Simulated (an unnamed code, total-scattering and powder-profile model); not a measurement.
**Cell from a noisy scan: Sc3TiB**

Simulated profile: kinematic lines, pseudo-Voigt shape with a Gaussian part from the instrument and a Lorentzian part 0.9λ/(D cos θ) + 4ε tan θ from the sample; no absorption or asymmetry.

Set-up: Cu Kα1+Kα2 X-rays, λ = 1.5406 Å (Kα1); 10° to 130° in steps of 0.01°; instrument width H² = U tan²θ + V tan θ + W with U = 0.021, V = -0.00722, W = 0.00867 deg²; strongest peak 10000 counts, Poisson noise, background 5 % of it at low angle. The phase is pure Sc3TiB. The structure is made up (other elements in a known structure type) and was relaxed with DFT (PBE) in that symmetry; it need not be stable. Peaks picked from the smoothed scan:

```tsv
2θ (°)	height	FWHM (°)
18.951	1.0	0.135
26.915	1.3	0.183
33.107	100.0	0.170
38.408	53.2	0.186
55.436	25.8	0.248
66.100	21.8	0.294
69.437	6.9	0.306
82.233	2.7	0.217
91.566	5.9	0.230
91.828	3.2	0.113
94.679	6.4	0.247
107.341	4.5	0.307
107.692	2.6	0.108
117.371	4.2	0.356
```

Picked widths are read at half the prominence, so those of peaks with close neighbours or at the end of the range are artefacts. Some picked peaks are Kα2 partners.

**Task.** Index the well-separated peaks and refine the cell.

On cubic axes (1/d² = (h² + k² + l²)/a²) the peaks free of neighbours at other d are 33.107° = 111, 38.408° = 200, 55.436° = 220, 66.100° = 311, 69.437° = 222, 82.233° = 400, 91.566° = 331, 94.679° = 420, 107.341° = 422, 117.371° = 511+333. Least squares on the picked positions gives a = 4.6847 Å, r.m.s. 0.0113° in 2θ. The other picked peaks are weak, overlap or lie at the end of the range, and are left out of the fit.

The simulation used a = 4.6847 Å in Pm-3m, with crystallites of 200 nm and microstrain 0.0002; 13 lines above 0.2 % of the strongest lie in the range and 14 maxima were picked. The fitted edges miss the true ones by up to 0.0001 Å.

In the true structure no condition holds for general hkl: the lattice is primitive. The space group sets no further condition on zones or rows. Absences alone leave P23, Pm-3, P432, P-43m and Pm-3m; intensities must choose among them. Among the listed lines only 100 and 110 break h, k, l all odd or all even, so the primitive lattice rests on few lines.

Measured cost: 6.1 s on 4 threads of Arm Neoverse V2, shared host (unnamed code, cell relaxation, PBE, Sc3TiB, 5 atoms, k-mesh 6×6×6, cutoff 420 eV).

[Logs are printed without paths, hosts, clocks, repeated set-up lines and the standing remarks that a program may print on its own settings, such as how far it seeks lower states.]

[A formula made up here can match a known compound.]
